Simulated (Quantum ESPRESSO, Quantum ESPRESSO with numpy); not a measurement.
# Na3TeBr (invented, antiperovskite type): Seebeck coefficient, 900 K against p-type doping, fitted and tested on a withheld row

System: Na3TeBr (invented, antiperovskite type), 1 Br, 1 Te and 3 Na in the cell, space group Pm-3m. Cell as run: a = 5.834, b = 5.834, c = 5.834 Å, angles 90.0, 90.0, 90.0°, 5 atoms. From the study “Na3TeBr (invented, antiperovskite type): band edges, effective masses and transport”.

Method: DFT PBE, scalar-relativistic, plane waves, GBRV ultrasoft pseudopotentials (Quantum ESPRESSO 7.5). Settings shared by all rows: cutoff 45 Ry. The valence top is 3-fold degenerate, so holes have several branches whose masses depend on direction. Spin–orbit coupling, left out here, would split a branch off, which lowers the hole density of states and the p-type Seebeck coefficient. Semilocal functionals usually give gaps that are too small, and light masses that are too light along with them. Spin–orbit coupling is left out, which can shift and split bands of the heavier elements. The structure was built on a prototype and is not known to exist; its stability against other structures was not tested.

Mean of the diagonal.

The table, with one value held back:

```csv
p-type doping (cm⁻³),"Seebeck coefficient, 900 K (μV/K)"
1.000e17,1084.7
1.000e18,886.3
3.000e18,791.6
1.000e19,687.9
3.000e19,593.2
1.000e20,489.5
3.000e20,?
1.000e21,291.9
```

Fit the rows given and predict the Seebeck coefficient, 900 K at p-type doping = 3.000e20 cm⁻³.

**Law.** For a non-degenerate semiconductor the Seebeck coefficient moves by (k/e) ln 10 = 198 μV/K for each decade of carriers, a straight line in log10 n. Only rows with |S| over 200 μV/K (a picked bound, near the onset of degeneracy) and past any maximum of |S| are used. In symbols, S = c0 + c1 log10 n, with Seebeck coefficient, 900 K in μV/K.

**Fit.** Least squares on 7 rows: the means are 18.9934 for log10 n and 689.3 for the value; the sums about the means are Sxx = 10.5008 and Sxy = -2081.74. So c1 = Sxy/Sxx = -198.247 and c0 = 689.3 − c1 × 18.9934 = 4454.69.

```csv
p-type doping (cm⁻³),log10 n,computed,fit,computed − fit
1.000e17,17,1084.7,1084.49,0.21
1.000e18,18,886.3,886.24,0.06
3.000e18,18.477,791.6,791.68,-0.08
1.000e19,19,687.9,688.00,-0.10
3.000e19,19.477,593.2,593.43,-0.23
1.000e20,20,489.5,489.75,-0.25
1.000e21,21,291.9,291.50,0.40
```

The slope is -198 μV/K a decade, 100 % of the non-degenerate 198.

**Prediction.** At p-type doping = 3.000e20 cm⁻³, log10 n = 20.477, so the law predicts 395.19 μV/K. The computed value is 395.1 μV/K, 0.09 below the prediction (under 0.1 % of it). The row lies between fitted rows, so this is an interpolation. The miss is smaller than the rms residual of the fit, 0.22.

Wall times in the study that this comes from, which may hold more runs than are used here (Quantum ESPRESSO's pw.x, PBE, Na3TeBr, 5 atoms, cutoff 45 Ry), all on 4 MPI ranks of Arm Neoverse V2, shared host:

| run | k-mesh | dense mesh | runs | wall time |
| --- | --- | --- | --- | --- |
| SCF | 4×4×4 | – | 2 | 16 to 17 s each |
| cell relaxation | 4×4×4 | – | 1 | 3.5 min |
| states at fixed density | 8×8×8 | 8×8×8 | 1 | 17 s |
| bands at fixed density | – | – | 2 | 25 to 64 s each |

Each time is that of one step. Some steps read the files of earlier runs, which need not all be listed here.

[Launcher and loader lines and one remark on files are left out of these logs.]

[Logs are printed without paths, hosts, clocks, repeated set-up lines and the standing remarks that a program may print on its own settings, such as how far it seeks lower states.]

[Hosts, paths, dates, database ids (printed as entryN), source tags and the programs' standing remarks are cut or masked in the printed files.]
